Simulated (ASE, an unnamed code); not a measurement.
# Convergence of a linear-scaling basis for hcp Mg, size series (36 atoms)

Wanted: errors and times of a linear-scaling basis for hcp Mg, size series (36 atoms). A setting counts as converged where the r.m.s. difference of forces stays under 1 % of the r.m.s. force.

Calculated with the unnamed code; Kohn-Sham DFT, PBE, PAW (set soft_2), plane waves.

## 1. The structure

The cell holds 36 atoms: 36 Mg. Cell: a = 9.627 Å, b = 9.627 Å, c = 10.422 Å, α = 90.0°, β = 90.0°, γ = 120.0°. It derives from Mg (hcp), repeated 3×3×2. Hcp Mg (a = 3.209 Å, c = 5.211 Å), 3 x 3 x 2 conventional cells; every coordinate displaced by a Gaussian of 0.03 Å.

Before any run, some limits are plain. Sampling is at Γ alone, for a cell whose shortest periodic width is 8 Å.

## 2. Plane-wave single point

This run is the reference for what follows, at a cutoff of 420 eV.

input.yaml reads:

```yaml
crystal:
  lattice:
    - [9.627, 0.0, 0.0]
    - [-4.8135, 8.33723, 0.0]
    - [0.0, 0.0, 10.422]
  atoms:
    - { symbol: Mg, position: [0.00011, 0.99385, 0.00108] }
    - { symbol: Mg, position: [0.10556, 0.21783, 0.24784] }
    - { symbol: Mg, position: [0.99844, 0.00386, 0.49818] }
    - { symbol: Mg, position: [0.11166, 0.21966, 0.75175] }
    - { symbol: Mg, position: [0.99591, 0.33277, 0.00224] }
    - { symbol: Mg, position: [0.11362, 0.5536, 0.25356] }
    - { symbol: Mg, position: [0.00795, 0.33456, 0.49855] }
    - { symbol: Mg, position: [0.10284, 0.55488, 0.74915] }
    - { symbol: Mg, position: [0.99995, 0.66992, 0.99559] }
    - { symbol: Mg, position: [0.11072, 0.88687, 0.24988] }
    - { symbol: Mg, position: [0.00023, 0.66276, 0.49876] }
    - { symbol: Mg, position: [0.11824, 0.89321, 0.75028] }
    - { symbol: Mg, position: [0.33913, 0.00219, 0.9932] }
    - { symbol: Mg, position: [0.44396, 0.22198, 0.25022] }
    - { symbol: Mg, position: [0.33518, 0.99656, 0.49633] }
    - { symbol: Mg, position: [0.44737, 0.22289, 0.75137] }
    - { symbol: Mg, position: [0.34051, 0.33495, 0.00311] }
    - { symbol: Mg, position: [0.44696, 0.55591, 0.24896] }
    - { symbol: Mg, position: [0.33308, 0.33421, 0.49946] }
    - { symbol: Mg, position: [0.44491, 0.55059, 0.74954] }
    - { symbol: Mg, position: [0.33438, 0.66826, 0.99833] }
    - { symbol: Mg, position: [0.44362, 0.88486, 0.24788] }
    - { symbol: Mg, position: [0.33506, 0.67097, 0.50145] }
    - { symbol: Mg, position: [0.43884, 0.8824, 0.7575] }
    - { symbol: Mg, position: [0.6669, 0.00448, 0.00615] }
    - { symbol: Mg, position: [0.77705, 0.22021, 0.25277] }
    - { symbol: Mg, position: [0.6683, 0.99815, 0.50467] }
    - { symbol: Mg, position: [0.77548, 0.22094, 0.7493] }
    - { symbol: Mg, position: [0.66589, 0.33982, 0.99973] }
    - { symbol: Mg, position: [0.77845, 0.55479, 0.25486] }
    - { symbol: Mg, position: [0.66898, 0.33673, 0.49942] }
    - { symbol: Mg, position: [0.78322, 0.55642, 0.74679] }
    - { symbol: Mg, position: [0.6684, 0.66777, 0.00549] }
    - { symbol: Mg, position: [0.77869, 0.89027, 0.25134] }
    - { symbol: Mg, position: [0.6636, 0.66651, 0.49928] }
    - { symbol: Mg, position: [0.77444, 0.88281, 0.7506] }
kpoints:
  mp_grid: { grid: [1, 1, 1] }
hamiltonian:
  xc: pbe
scf:
  occupations: { method: fermi_dirac, width: 0.1 }
output:
  forces: true
  stress: true
  populations: intrinsic
  dos:
    method: { smearing: { sigma: 0.08 } }
    de: 0.1
    projected: { site_lists: { Mg: [Mg] } }
  eigenvalues: true
  write_density: true
  write_potential: true
  volumetric_format: npy
```

On the command line:

```bash
$ dft run input.yaml --threads 8 --pin off --max-ram 15872MiB --backend cpu --events-out ev --progress --plain --runs-dir out
```

Numbers of over 12 decimals in the logs are rounded to 6 here.

What it wrote:

```text
Engine: dft, aarch64-unknown-linux-gnu
Pseudopotentials: kind: paw
Pseudopotential: Mg, paw, valence charge 10, recommended cutoff 420 eV (normal), Mg.paw
[... 5 lines on functional and potentials left out ...]
Crystal: 36 atoms, lattice volume = 836.496 Å³
Basis set: ecut = 420 eV, 16349 PW (Γ), exchange–correlation on 144×144×144 points (8 copies of the dense FFT grid, shifted against one another)
Bands: 216, of which v1, the nominal top of the filled ones, is band 180 counted from 1 (179 counted from 0)
Symmetry: 1 space group operations
Space group: P1 (ITA 1), of the structure as read, at distance tolerance 9.4e-5 Å
k-points: 1
[... 3 lines on functional and potentials left out ...]
Initial density: superposition of atomic densities (neutral atoms: chi_scale 0, normalization atom), corrected by the library's trained network
Initial wavefunctions: pseudopotential atomic-orbital guess
Functional: x = pbe(κ = 0.804, μ = 0.219515), c = pbe(β = 0.066725)
SCF iter   1: F=—  HF=-69245.169521 eV  |F-HF|=—  |Δ(HF+E_count)|=         —  Δρ=4.52e-3  dr2=3.33e-1  ethr=1.77e-3  ⟨swp⟩=13.0  Hψ=990  notcnv=0
preconditioner: auto → Kerker (q_TF=auto, 2.371 Å⁻¹)  [metal: Δε(μ)=0.015 eV  Ē_g=4.226 eV  σ=0.100 eV  W_gap=0.04  n_scr=210 (ndim 8)  ℏωp=10.9 eV  f_vac=0.000  D(μ)=53.94/eV (n_scr^D=562)]
SCF iter   2: F=—  HF=-69245.143743 eV  |F-HF|=—  |Δ(HF+E_count)|=   2.58e-2  Δρ=3.24e-3  dr2=1.62e-1  ethr=9.26e-5  ⟨swp⟩=1.0  Hψ=249  notcnv=0
SCF iter   3: F=—  HF=-69245.118202 eV  |F-HF|=—  |Δ(HF+E_count)|=   2.55e-2  Δρ=7.47e-4  dr2=7.94e-3  ethr=4.50e-5  ⟨swp⟩=1.0  Hψ=216  notcnv=0
SCF iter   4: F=—  HF=-69245.117023 eV  |F-HF|=—  |Δ(HF+E_count)|=   1.18e-3  Δρ=6.76e-5  dr2=6.19e-5  ethr=2.21e-6  ⟨swp⟩=2.0  Hψ=252  notcnv=0
SCF iter   5: F=—  HF=-69245.117305 eV  |F-HF|=—  |Δ(HF+E_count)|=   2.83e-4  Δρ=2.54e-5  dr2=7.91e-6  ethr=1.72e-8  ⟨swp⟩=2.0  Hψ=401  notcnv=0
SCF iter   6: F=—  HF=-69245.117305 eV  |F-HF|=—  |Δ(HF+E_count)|=   9.33e-7  Δρ=9.50e-6  dr2=1.05e-6  ethr=2.20e-9  ⟨swp⟩=2.0  Hψ=357  notcnv=0
SCF iter   7: F=-69245.117304 eV  HF=-69245.117304 eV  |F-HF|=3.32e-8  |Δ(HF+E_count)|=   2.67e-7  Δρ=1.93e-6  dr2=5.58e-8  ethr=2.78e-11  ⟨swp⟩=8.0  Hψ=1328  notcnv=0
SCF 1 converged in 7 iterations: F = -69245.117304 eV  dr2 = 5.58e-8
  greatest PAW one-centre occupation: 1.000 electrons in one spin orbital (limit 2), on the Mg atom at site 33 (counted from 0), in its partial waves of l = 0
SCF converged after 7 iterations
Free energy (F): -69245.117304 eV
Harris-Foulkes:  -69245.117304 eV  (|F-HF|=3.32e-8)
Internal energy: -69243.371728 eV  (E = F + TS)
E sigma→0 (E₀):  -69244.244516 eV
Entropy (-TS):   -1.745576 eV (-48.488 meV/atom)
Fermi energy:    5.900032 eV
--- Per-component energies (eV) ---
  E_band       = -12901.877581
  E_kinetic    = 2705.661569
  E_local      = -58515.803776  (includes V_loc(G=0)·N_el)
  E_nonlocal   = 3437.616065
  E_hartree    = 20901.962514
  E_xc         = -1021.205553
  E_vxc        = -1317.240183  (∫ρ·V_xc dr)
  E_paw        = -10529.640343  (= ΣΔE_a)
  E_vpaw       = -1016.012557  (= ΣTr[D̂ρ^β])
  E_aug_tail   = -0.000127  (compensation charges beyond the density's cutoff)
  E_ewald      = -26221.962076
  E_smearing   = -1.745576  (= −TS)
  E_closure    = -0.000000  (closes the sum)
  Σ components = -69245.117304   (vs F -69245.117304, Δ=0.00e0)
--- Forces (eV/Å), atoms counted from 1 ---
  atom   1  Mg    -0.05902371     0.13536616    -0.02088763
  atom   2  Mg     0.07488559     0.05522325     0.02717338
  atom   3  Mg     0.07772734    -0.07143461     0.04381373
  atom   4  Mg    -0.03947264     0.02107529    -0.01173861
  atom   5  Mg     0.06002133     0.01242625    -0.03784609
  atom   6  Mg    -0.04906069     0.02093437    -0.06628691
  atom   7  Mg    -0.13854618    -0.01906159     0.04506656
  atom   8  Mg     0.17169029     0.00406860     0.01603871
  atom   9  Mg     0.06498596    -0.06302475     0.09454883
  atom  10  Mg     0.01409553    -0.00470492    -0.03263718
  atom  11  Mg    -0.01903400     0.07201291     0.04480067
  atom  12  Mg    -0.06921949    -0.07642961    -0.07172493
  atom  13  Mg    -0.06134384    -0.01124310     0.15038728
  atom  14  Mg     0.00916965    -0.00227310    -0.03708023
[...]
atom  35  Mg     0.06305423    -0.01449142     0.00983150
  atom  36  Mg     0.02820958     0.08007875     0.03813759
  max |Σ_I F_I| component: 1.90e-6 eV/Å
--- Stress (GPa, compression-positive) ---
        0.895715      -0.013788      -0.007922
       -0.013788       1.042489       0.005776
       -0.007922       0.005776      -0.869423
  P = ⅓ Tr σ = 0.3563 GPa (3.563 kbar)
--- Band table (eV) ---
  k-point 0: bands = ["-70.5487", "-70.5470", "-70.5470", "-70.5443", [... 200 levels ...], "8.3067", "8.3119", "8.3234", "8.3299", "8.3339", "8.3413", "8.3445", "8.3500", "8.3533", "8.3646", "8.3709", "9.6544"]
--- intrinsic populations: 36 sites ---
  site symbol       q [e]
     0     Mg      9.6424
     1     Mg      9.7479
     2     Mg      9.7080
[...]
35     Mg      9.6699
  spilling = 0.029738 (of n_electrons = 360.000000)
```

Wall time 3.3 s (8 threads of Arm Neoverse V1, shared host); peak memory 0.88 GiB.

In the SCF lines HF is the Harris–Foulkes energy and dr2 the Hartree energy of the density residual, in eV; the loop may stop once dr2 is under the threshold and the program's other checks hold. Hψ counts applications of the Hamiltonian.

Numbers from this run:

```yaml
free_energy: -69245.1173 eV
free_energy_per_atom: -1923.4755 eV/atom
scf_cycles: 7
pressure: 0.3563 GPa
r_m_s_force_component: 0.05754 eV/Å
longest_force: 0.1791 eV/Å
fermi_energy: 5.9 eV
levels_partly_filled_by_over_2_per_cent: 20
spilling_of_the_projection: 0.02974
```

Length of the force by element:

| element | coordination | atoms | mean length of the force (eV/Å) | spread | least | most |
| --- | --- | --- | --- | --- | --- | --- |
| Mg | all | 36 | 0.0904 | 0.042 | 0.0285 | 0.179 |

Density of states as counts of states in windows of 1 eV (from the Fermi level), total and the larger projections:

| from (eV) | to (eV) | total | Mg s |
| --- | --- | --- | --- |
| -18 | -8 | 0.0 | 0.0 |
| -8 | -7 | 2.0 | 2.0 |
| -7 | -6 | 0.0 | 0.0 |
| -6 | -5 | 14.7 | 14.5 |
| -5 | -4 | 1.2 | 1.2 |
| -4 | -3 | 24.0 | 22.2 |
| -3 | -2 | 0.9 | 0.0 |
| -2 | -1 | 5.0 | 2.5 |
| -1 | 0 | 24.8 | 5.2 |
| 0 | 1 | 25.3 | 3.3 |
| 1 | 2 | 20.0 | 15.1 |
| 2 | 3 | 24.0 | 1.2 |

The curve was stored every 0.10 eV, coarse against its broadening of 0.08 eV, so these counts are rough.

The stored curve holds about 73 of the 360 electrons; the rest, give or take the few that broadening carries across the Fermi level, lie in deeper levels below its range.

The levels nearest the highest filled one (over half full), pooled over k-points and spins:

| level less the highest filled one (eV) | occupation |
| --- | --- |
| -0.114 | 1.58 |
| -0.110 | 1.57 |
| -0.0947 | 1.52 |
| -0.0128 | 1.17 |
| -0.0012 | 1.11 |
| 0 | 1.10 |
| 0.0218 | 0.994 |
| 0.029 | 0.958 |
| 0.0366 | 0.92 |
| 0.229 | 0.222 |
| 0.235 | 0.21 |
| 0.241 | 0.198 |

Valence density in the ab plane at fractional z = 0.001, with atoms of Mg within 0.2 Å of it. It is the smooth field of the valence electrons, not physical close to the nuclei.

Ten steps, logarithmic in the rise over the least value, from '_' (0 e/Å³) to '@' (24 e/Å³), each cell a mean:
```
@@++..________++%%%%++__________++%%%%==________..++@@
--____________::==::____________::--::__________..--++
______________________________________________________
______________________________________________________
______________________________________________________
..::..____________..::..____________..::..____________
##**--__________==##**::__________==##**--__________==
@@##::________==%%@@%%::________--%%@@%%::________==%%
%%==__________++%%%%==__________++%%%%++________..++%%
::____________--==--____________--==--____________--==
______________________________________________________
______________________________________________________
______________________________________________________
....______________..::..____________::::..____________
##**::__________--####--__________++####--__________==
@@##::________--%%@@%%--________==@@@@##::________==%%
%%==__________==%%%%++..______..++%%##==________..**@@
--____________::==--..__________::==::__________..--++
______________________________________________________
______________________________________________________
______________________________________________________
__..______________..::..____________..::..____________
****::__________--####--__________==####--__________::
@@%%--________--%%@@%%--________==%%@@##::________--%%
```
Columns run along a (9.6 Å), rows up along b (9.6 Å). Atoms in or near the plane, at fractional coordinates: Mg at (0.00, 0.99), Mg at (0.00, 0.33), Mg at (0.00, 0.67), Mg at (0.34, 0.00), Mg at (0.34, 0.33), Mg at (0.33, 0.67), Mg at (0.67, 0.00), Mg at (0.67, 0.34), Mg at (0.67, 0.67).

Electrostatic potential energy in the ab plane at fractional z = 0.001, with atoms of Mg within 0.2 Å of it. With pseudopotentials it is smooth inside the atoms' cores, unlike the true potential.

Values in eV, 13 rows by 16 columns, each cell a mean:
```
-37   0   6   1 -25 -42  -8   5   4 -15 -43 -15   4   6  -5 -47
  3   6   7   4   0   2   6   7   5   1   2   5   7   6   1  -2
  1   1   5   6   6   3   1   4   6   6   4   1   2   5   6   4
-46 -15   3   5  -5 -39 -29   0   6   1 -27 -40  -6   5   4 -16
-49  -4   6   1 -33 -62 -18   4   4 -15 -62 -35   1   5  -4 -52
  0   6   7   2  -7  -4   5   7   4  -4  -7   2   7   6  -1  -7
  5   5   6   6   5   5   4   5   6   5   5   4   4   6   6   5
-21  -8   4   6   2 -15 -19  -1   5   3 -13 -25  -4   5   5  -4
-64 -10   5   4 -22 -70 -36   1   4 -14 -66 -46  -1   5  -3 -52
-10   5   7   2 -16 -21   0   6   4  -9 -20  -2   6   5  -5 -26
  6   6   6   5   4   5   6   6   5   4   5   6   6   6   4   4
 -3  -2   4   6   5  -2  -6   1   6   5  -1  -8  -1   5   6   4
-58 -17   4   5 -13 -58 -39   0   5  -6 -51 -52  -5   5   2 -27
```
Columns run along a (9.6 Å; values clipped at the 3rd and 97th percentile), rows up along b (9.6 Å). Atoms in or near the plane, at fractional coordinates: Mg at (0.00, 0.99), Mg at (0.00, 0.33), Mg at (0.00, 0.67), Mg at (0.34, 0.00), Mg at (0.34, 0.33), Mg at (0.33, 0.67), Mg at (0.67, 0.00), Mg at (0.67, 0.34), Mg at (0.67, 0.67).

## 3. Local order

Bonds and neighbours are counted at the geometry of the runs.

Density 1.74 g/cm³, 23.24 Å³ an atom.

Pair distribution function in bins of 0.1 Å:

| r (Å) | total |
| --- | --- |
| 2.95 | 0.00 |
| 3.05 | 0.33 |
| 3.15 | 10.20 |
| 3.25 | 10.90 |
| 3.35 | 0.28 |
| 3.45 | 0.00 |
| 3.55 | 0.00 |
| 3.65 | 0.00 |
| 3.75 | 0.00 |
| 3.85 | 0.00 |
| 3.95 | 0.00 |
| 4.05 | 0.00 |
| 4.15 | 0.00 |
| 4.25 | 0.00 |
| 4.35 | 0.00 |
| 4.45 | 1.34 |
| 4.55 | 3.74 |
| 4.65 | 0.34 |
| 4.75 | 0.00 |
| 4.85 | 0.00 |
| 4.95 | 0.00 |
| 5.05 | 0.00 |
| 5.15 | 0.54 |
| 5.25 | 0.79 |
| 5.35 | 0.04 |
| 5.45 | 0.99 |
| 5.55 | 8.43 |
| 5.65 | 1.36 |
| 5.75 | 0.00 |
| 5.85 | 0.00 |
| 5.95 | 0.00 |
| 6.05 | 1.98 |
| 6.15 | 3.84 |
| 6.25 | 0.11 |
| 6.35 | 0.91 |
| 6.45 | 1.71 |
| 6.55 | 0.07 |
| 6.65 | 0.00 |
| 6.75 | 0.00 |
| 6.85 | 0.00 |
| 6.95 | 0.00 |
| 7.05 | 0.20 |
| 7.15 | 2.91 |
| 7.25 | 1.20 |

Bonds by pair of elements; cutoffs follow the first minimum of g(r), held within bounds set by covalent radii, and pairs that aren't listed don't count as bonded:

| pair A-B | cutoff (Å) | bonds | mean length (Å) | spread (Å) | shortest (Å) | B about A | A about B |
| --- | --- | --- | --- | --- | --- | --- | --- |
| Mg-Mg | 3.68 | 216 | 3.20 | 0.042 | 3.06 | 12 | 12 |

How many atoms have how many bonded neighbours:

| element | mean | 12 |
| --- | --- | --- |
| Mg | 12 | 36 |

The first peak of g(r) lies near 3.20 Å. With the cutoffs above, all Mg atoms have 12 bonded neighbours.

A closer look about Mg24, which bears the longest force: 13 atoms, nearest first, numbered in the order of the input, with positions taken from that point.

| atom | x | y | z | distance (Å) | bonds | Fx | Fy | Fz (eV/Å) |
| --- | --- | --- | --- | --- | --- | --- | --- | --- |
| Mg24 | 0.00 | 0.00 | 0.00 | 0.00 | 12 | 0.064 | 0.069 | -0.152 |
| Mg13 | -1.54 | 1.00 | 2.46 | 3.06 | 12 | -0.061 | -0.011 | 0.150 |
| Mg21 | 0.03 | -1.79 | 2.51 | 3.08 | 12 | -0.011 | -0.025 | 0.052 |
| Mg12 | -3.14 | 0.09 | -0.08 | 3.14 | 12 | -0.069 | -0.076 | -0.072 |
| Mg8 | -1.66 | -2.73 | -0.09 | 3.20 | 12 | 0.172 | 0.004 | 0.016 |
| Mg23 | 0.02 | -1.76 | -2.67 | 3.20 | 12 | 0.029 | -0.072 | 0.012 |
| Mg25 | 1.61 | 1.02 | 2.59 | 3.22 | 12 | 0.048 | -0.099 | -0.070 |
| Mg20 | 1.66 | -2.77 | -0.08 | 3.23 | 12 | -0.035 | 0.048 | -0.003 |
| Mg36 | 3.23 | 0.00 | -0.07 | 3.23 | 12 | 0.028 | 0.080 | 0.038 |
| Mg16 | -1.56 | 2.84 | -0.06 | 3.24 | 12 | -0.001 | 0.005 | -0.056 |
| Mg28 | 1.61 | 2.82 | -0.09 | 3.25 | 12 | 0.036 | 0.003 | 0.030 |
| Mg27 | 1.65 | 0.97 | -2.63 | 3.26 | 12 | -0.042 | 0.023 | -0.051 |
| Mg15 | -1.55 | 0.95 | -2.72 | 3.27 | 12 | -0.047 | 0.053 | 0.086 |

The column of bonds counts only the pairs Mg-Mg within 3.68 Å; other neighbours, such as metal atoms beside each other in a compound, aren't counted, and periodic images can show an atom twice.

## 4. Support functions medium

With localised support functions most steps grow linearly with size, though the diagonalisation grows faster unless the density matrix is cut; this run measures error and cost at this size.

This step: Kohn-Sham DFT, PBE, PAW (set soft_2), localised support functions (medium) (unnamed code).

input.yaml, the sections that differ from step 2:

```yaml
scf:
  occupations: { method: fermi_dirac, width: 0.1 }
  eigensolver: { kind: { support_functions: { accuracy: medium } } }
  max_iter: 150
output:
  forces: true
  eigenvalues: true
# crystal, kpoints, hamiltonian: as in step 2
```

What it wrote:

```text
Warning: scf.eigensolver.kind.support_functions: disabling space-group detection — the functions' gradient is summed over unrotated k-points, so no spatial operation reduces the k-mesh or symmetrises the density; time reversal is kept, so that k and −k are solved as one point where they differ and the mesh holds both, and exact exchange and, on two spinor components, a DFT+U term hold to it where the run has them: [...]
settings of this run that can trade accuracy for cost: scf.eigensolver.kind.support_functions [...]
[...]
Crystal: 36 atoms, lattice volume = 836.496 Å³
Basis set: ecut = 420 eV, 16349 PW (Γ), exchange–correlation on 144×144×144 points (8 copies of the dense FFT grid, shifted against one another)
Bands: 216, of which v1, the nominal top of the filled ones, is band 180 counted from 1 (179 counted from 0)
[... 1 set-up line as in the run before ...]
k-points: 1
[...]
SCF iter   1: F=—  HF=-69205.652666 eV  |F-HF|=—  |Δ(HF+E_count)|=         —  Δρ=1.17e-2  dr2=2.14e0  ethr=1.00e-1
[...]
SCF iter   9: F=—  HF=-69245.130442 eV  |F-HF|=—  |Δ(HF+E_count)|=   4.36e-4  Δρ=2.51e-5  dr2=6.89e-6  ethr=4.96e-9  κ⁻¹=1.9e-7(r=7)
SCF iter  10: F=-69245.130626 eV  HF=-69245.130626 eV  |F-HF|=2.72e-9  |Δ(HF+E_count)|=   1.84e-4  Δρ=7.25e-6  dr2=4.54e-7  ethr=1.91e-9
SCF 1 converged in 10 iterations: F = -69245.131262 eV  dr2 = 4.54e-7
[...]
SCF converged after 10 iterations
Stability not checked: this state was not tested for a lower state beside it, because the mixer in use, unlike msr1, does not test its closes by its own steps (another_mixer; see scf.mixing.algorithm and scf.lower_state_search)
Free energy (F): -69245.131262 eV
[...]
Internal energy: -69243.386077 eV  (E = F + TS)
E sigma→0 (E₀):  -69244.258670 eV
Entropy (-TS):   -1.745185 eV (-48.477 meV/atom)
Fermi energy:    5.899614 eV
[...]
Σ components = -69245.131262   (vs F -69245.131262, Δ=0.00e0)
--- Forces (eV/Å), atoms counted from 1 ---
  atom   1  Mg    -0.05927481     0.13555873    -0.02104717
  atom   2  Mg     0.07501365     0.05513775     0.02735485
  atom   3  Mg     0.07789660    -0.07151719     0.04402052
  atom   4  Mg    -0.03954021     0.02110377    -0.01194034
[...]
atom  36  Mg     0.02826772     0.08010928     0.03804526
  max |Σ_I F_I| component: 1.30e-3 eV/Å
--- Band table (eV) ---
[...]
```

Elapsed: 39 s, on 8 threads; peak memory 2.2 GiB.

The program notes that the band table was not solved further than the SCF left it and it switched symmetry off.

Keys that differ from the reference: support_functions.accuracy = "medium" and scf.max_iter = 150.

Forces differ from the reference by 0.18 meV/Å r.m.s., 0.32 % of their size, within a tolerance of 1 %; the energy by -0.39 meV/atom.

## 5. Cost against change

Differences are against the plane-wave reference (Kohn-Sham DFT, PBE, PAW (set soft_2), plane waves), whose r.m.s. force component is 0.0575 eV/Å. Energies are set beside the reference only for runs with its functional, potentials and electron count. Times are for 8 threads of Arm Neoverse V1, shared host. The reference's time includes the DOS, the stress and grids, which some other runs skip.

| run | Δ force, r.m.s. (meV/Å) | share of r.m.s. force (%) | Δ energy (meV/atom) | cycles | time | host memory (GiB) |
| --- | --- | --- | --- | --- | --- | --- |
| reference | - | - | - | 7 | 3.3 s | 0.88 |
| support functions medium | 0.185 | 0.321 | -0.388 | 10 | 39 s | 2.2 |

## 6. What came out

* free energy per atom: -1923.4755 eV/atom
* density: 1.737 g/cm³
* pressure: 0.3563 GPa
* r.m.s. force component: 0.05754 eV/Å
* wall time of the 2 DFT runs: 42 s

What this shows: Against plane waves at 420 eV, the forces differ by 0.18 meV/Å (0.32 %) with support functions medium. At 36 atoms the run with support functions medium takes roughly 12 times the time of plane waves (whose run also made extra analyses, so the like-for-like ratio is larger), in 10 SCF cycles against 7. Differences between support functions and plane waves include what basis error the plane-wave run still has.

20 levels are partly filled, by over 2 % (at Γ alone), as in a metal. With the cutoffs above, all Mg atoms have 12 bonded neighbours.

[Logs are printed without paths, hosts, clocks, repeated set-up lines and the standing remarks that a program may print on its own settings, such as how far it seeks lower states.]

[Hosts, paths, dates, database ids (printed as entryN), source tags and the programs' standing remarks are cut or masked in the printed files.]
